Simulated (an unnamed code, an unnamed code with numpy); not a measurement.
# KCuBr2 (invented, CuAu-ordered zincblende type): band edges against volume, part 5 of 5

How does the volume move the gap of KCuBr2 (invented, CuAu-ordered zincblende type)? The cell was relaxed beforehand at this level; its volume lies 12.2 % under that of the starting entry.

unnamed code; DFT PBEsol, scalar-relativistic, plane waves, PAW.

So far, gap (eV): step 3 (effective masses) 1.21; step 9 (V/V0 1.03) 1.17; step 12 (V/V0 0.97) 1.25; step 15 (V/V0 0.94) 1.27; step 18 (V/V0 0.9) 1.27.

## 20. Band mesh and path, V/V0 0.85

The input, input.yaml:

```yaml
crystal:
  lattice:
    - [3.9245536912, 0.0, 0.0]
    - [0.0, 3.9245536912, 0.0]
    - [0.0, 0.0, 7.0144466679]
  atoms:
    - { symbol: K, position: [0.0, 0.0, 0.0] }
    - { symbol: Cu, position: [0.5, 0.5, 0.5] }
    - { symbol: Br, position: [0.0, 0.5, 0.3126618413] }
    - { symbol: Br, position: [0.5, 0.0, 0.6873381587] }
kpoints:
  mp_grid: { grid: [6, 6, 4] }
  band_path:
    path:
      - [[0.0, 0.0, 0.0], [0.0, 0.5, 0.0], [0.5, 0.5, 0.0], [0.0, 0.0, 0.0], [0.0, 0.0, 0.5], [0.0, 0.5, 0.5], [0.5, 0.5, 0.5], [0.0, 0.0, 0.5]]
      - [[0.0, 0.5, 0.0], [0.0, 0.5, 0.5]]
      - [[0.5, 0.5, 0.0], [0.5, 0.5, 0.5]]
    npoints: 8
hamiltonian:
  xc: pbesol
scf:
  occupations: { method: gaussian, width: 0.01 }
  n_extra_bands: 10
output:
  eigenvalues: true
  boltztrap: { nscf_kmesh: [10, 10, 6] }
checkpoint:
  read: start.run
  write: ck
  compress: false
  write_wavefunctions: false
  write_every: 100000
```

Launch:

```bash
$ dft run input.yaml --threads 4 --pin off --max-ram 8192MiB --backend cpu --events-out ev --progress --plain --runs-dir out
```

Numbers of over 12 decimals in the logs are rounded to 6 here.

Output:

```text
[...]
Crystal: 4 atoms, lattice volume = 108.037 Å³
Basis set: ecut = 420 eV, 2143 PW (Γ)
Bands: 31, of which v1, the nominal top of the filled ones, is band 21 counted from 1 (20 counted from 0)
Symmetry: 8 space group operations
[...]
k-points: 30 of 144 (time reversal used)
[...]
--- Band table (eV; the first three rows and the last of 30) ---
  k-point 0: bands = [... 17 lower, 4.2231, 5.2746, 5.4681, 5.4681, 6.7529, 8.5323, 10.0844, 11.0397, ... 6 higher]
  k-point 1: bands = [... 17 lower, 4.2219, 5.1283, 5.4974, 5.4974, 7.3117, 8.6910, 9.8419, 10.7578, ... 6 higher]
  k-point 2: bands = [... 17 lower, 4.2198, 5.0320, 5.5268, 5.5268, 8.2647, 8.5074, 9.5124, 10.2712, ... 6 higher]
  k-point 29: bands = [... 17 lower, 4.1669, 4.1949, 4.4095, 4.7573, 9.2919, 9.3948, 9.3948, 10.8891, ... 6 higher]
[key lines of the parts left out:]
SCF converged after 3 iterations
Free energy (F): -13580.931189 eV
Fermi energy:    6.139897 eV
```

Elapsed: 9.3 s, on 4 threads of Arm Neoverse V2, shared host; peak memory 0.44 GiB; 36 s of CPU time.

Electronic bands along the path, in eV, zero at the Fermi level of the run; v1 is the highest filled band, c1 the lowest empty one:

| point | v4 | v3 | v2 | v1 | c1 | c2 | c3 | c4 |
| --- | --- | --- | --- | --- | --- | --- | --- | --- |
| Γ | -1.92 | -0.86 | -0.67 | -0.67 | 0.61 | 2.39 | 3.94 | 4.90 |
| halfway | -1.77 | -1.22 | -1.01 | -0.76 | 1.76 | 3.44 | 4.27 | 5.25 |
| X | -1.51 | -1.48 | -1.15 | -0.94 | 3.17 | 3.54 | 3.69 | 5.71 |
| halfway | -1.79 | -1.61 | -1.46 | -1.29 | 2.71 | 3.50 | 4.18 | 5.18 |
| M | -1.98 | -1.95 | -1.67 | -1.49 | 2.17 | 3.30 | 3.30 | 6.12 |
| halfway | -1.73 | -1.46 | -1.17 | -1.16 | 2.56 | 4.04 | 4.08 | 5.27 |
| Γ | -1.92 | -0.86 | -0.67 | -0.67 | 0.61 | 2.39 | 3.94 | 4.90 |
| halfway | -1.92 | -1.01 | -0.64 | -0.64 | 1.17 | 2.55 | 3.70 | 4.62 |
| Z | -1.92 | -1.11 | -0.61 | -0.61 | 2.12 | 2.37 | 3.37 | 4.13 |
| halfway | -1.77 | -1.15 | -1.06 | -0.72 | 2.18 | 3.38 | 4.01 | 4.48 |
| R | -1.47 | -1.46 | -1.15 | -0.92 | 2.35 | 3.63 | 4.84 | 4.91 |
| halfway | -1.80 | -1.65 | -1.36 | -1.28 | 3.10 | 3.75 | 4.08 | 4.88 |
| A | -1.97 | -1.95 | -1.73 | -1.38 | 3.15 | 3.25 | 3.25 | 4.75 |
| halfway | -1.71 | -1.49 | -1.20 | -1.04 | 2.77 | 3.84 | 4.39 | 4.78 |
| Z | -1.92 | -1.11 | -0.61 | -0.61 | 2.12 | 2.37 | 3.37 | 4.13 |
| jump to X | -1.51 | -1.48 | -1.15 | -0.94 | 3.17 | 3.54 | 3.69 | 5.71 |
| halfway | -1.49 | -1.47 | -1.15 | -0.93 | 2.63 | 3.60 | 4.38 | 5.15 |
| R | -1.47 | -1.46 | -1.15 | -0.92 | 2.35 | 3.63 | 4.84 | 4.91 |
| jump to M | -1.98 | -1.95 | -1.67 | -1.49 | 2.17 | 3.30 | 3.30 | 6.12 |
| halfway | -1.98 | -1.95 | -1.70 | -1.43 | 2.55 | 3.28 | 3.28 | 5.72 |
| A | -1.97 | -1.95 | -1.73 | -1.38 | 3.15 | 3.25 | 3.25 | 4.75 |

The path shows an indirect gap of 1.23 eV (valence top at Z, conduction bottom at Γ). The least direct gap is 1.29 eV.

## 21. Effective masses, V/V0 0.85

input.yaml, the sections that differ from step 20:

```yaml
kpoints:
  mp_grid: { grid: [6, 6, 4] }
output:
  eigenvalues: true
  eigenstates:
    kpoints:
      - [0.0, 0.0, 0.0]
      - [0.004996897, 0.0, 0.0]
      - [0.0, 0.004996897, 0.0]
      - [0.0, 0.0, 0.008931071]
      - [0.00353334, 0.00353334, 0.0]
      - [0.00353334, -0.00353334, 0.0]
      - [0.00353334, 0.0, 0.006315221]
      - [0.00353334, 0.0, -0.006315221]
      [... 98 more points cut here ...]
# crystal, hamiltonian, scf, checkpoint: as in step 20
```

Output:

```text
[...]
Crystal: 4 atoms, lattice volume = 108.037 Å³
Basis set: ecut = 420 eV, 2143 PW (Γ)
Bands: 31, of which v1, the nominal top of the filled ones, is band 21 counted from 1 (20 counted from 0)
Symmetry: 8 space group operations
[...]
k-points: 30 of 144 (time reversal used)
[...]
--- Band table (eV; the first three rows and the last of 30) ---
  k-point 0: bands = [... 17 lower, 4.2231, 5.2746, 5.4681, 5.4681, 6.7529, 8.5323, 10.0844, 11.0397, ... 6 higher]
  k-point 1: bands = [... 17 lower, 4.2219, 5.1283, 5.4974, 5.4974, 7.3117, 8.6910, 9.8419, 10.7578, ... 6 higher]
  k-point 2: bands = [... 17 lower, 4.2198, 5.0320, 5.5268, 5.5268, 8.2647, 8.5074, 9.5124, 10.2712, ... 6 higher]
  k-point 29: bands = [... 17 lower, 4.1669, 4.1949, 4.4095, 4.7573, 9.2919, 9.3948, 9.3948, 10.8891, ... 6 higher]
[key lines of the parts left out:]
SCF converged after 3 iterations
Free energy (F): -13580.931189 eV
Fermi energy:    6.139897 eV
```

Elapsed: 8 s, on 4 threads; peak memory 0.47 GiB; 31 s of CPU time.

Principal masses from central differences at 0.008 and 0.03 1/Å; none where several bands meet, where no mass tensor could be fitted or where the gap at the point is too small for a parabola. Band extrema:

| band | point | k1 | k2 | k3 | valleys in the zone | degeneracy | E - E_VBM (eV) | direct gap there (eV) | m1 (m_e) | m2 (m_e) | m3 (m_e) | DOS mass of one valley (m_e) | conductivity mass (m_e) | non-parabolicity (1/eV) |
| --- | --- | --- | --- | --- | --- | --- | --- | --- | --- | --- | --- | --- | --- | --- |
| conduction | Γ | 0 | 0 | 0 | 1 | 1 | 1.226 | 1.285 | 0.285 | 0.285 | 0.285 | 0.285 | 0.285 | - |
| valence | Z | 0 | 0 | -0.5 | 1 | 2 | 0 | 2.738 | - | - | - | - | - | - |

At V/V0 = 0.85 the gap is 1.23 eV, from Z to Γ, against 1.27 eV (Z to Γ) at 0.9.

## 22. The series

This step: DFT PBEsol, scalar-relativistic, plane waves, PAW (unnamed code with numpy post-processing).

Series, by row:

| V/V0 | pressure (GPa) | gap (eV) | VBM | CBM | electron conductivity mass (m_e) | hole conductivity mass (m_e) |
| --- | --- | --- | --- | --- | --- | --- |
| 1.06 | -1.17 | 1.127 | Γ-M 0.21 | Γ | 0.326 | 2.38 |
| 1.03 | -0.63 | 1.167 | Γ-M 0.19 | Γ | 0.325 | 2.28 |
| 1 | 0 | 1.209 | Γ-M 0.16 | Γ | 0.316 | 2.17 |
| 0.97 | 0.74 | 1.251 | Γ-M 0.13 | Γ | 0.312 | 2.08 |
| 0.94 | 1.58 | 1.274 | Z | Γ | 0.304 | 3.96 |
| 0.9 | 2.89 | 1.265 | Z | Γ | 0.296 | 2.59 |
| 0.85 | 4.86 | 1.226 | Z | Γ | 0.285 | 2.27 |

Table of gap by pressure:

| pressure (GPa) | gap (eV) |
| --- | --- |
| -1.17 | 1.13 |
| -0.63 | 1.17 |
| 0.00 | 1.21 |
| 0.74 | 1.25 |
| 1.58 | 1.27 |
| 2.89 | 1.27 |
| 4.86 | 1.23 |

## 23. Results

```json
{
  "V/V0, first and last": "1.06 and 0.85",
  "pressure (GPa), first and last": "-1.17 and 4.86",
  "gap (eV), first and last": "1.127 and 1.226",
  "VBM, first and last": "Γ-M 0.21 and Z",
  "electron conductivity mass (m_e), first and last": "0.326 and 0.285",
  "hole conductivity mass (m_e), first and last": "2.38 and 2.27"
}
```

In words: A parabola through the 4 points from -1.2 to 0.7 GPa with the conduction minimum at Γ gives a gap of 1.21 eV and a slope of 62 meV/GPa at zero pressure. The gap rises and then falls with pressure. A real crystal may change phase within this range. Semilocal functionals usually give gaps that are too small, and light masses that are too light along with them. Spin–orbit coupling is left out, which can shift and split bands of the heavier elements. The structure was built on a prototype and is not known to exist; its stability against other structures was not tested.

[Launcher and loader lines and one remark on files are left out of these logs.]

[Logs are printed without paths, hosts, clocks, repeated set-up lines and the standing remarks that a program may print on its own settings, such as how far it seeks lower states.]

[Hosts, paths, dates, database ids (printed as entryN), source tags and the programs' standing remarks are cut or masked in the printed files.]
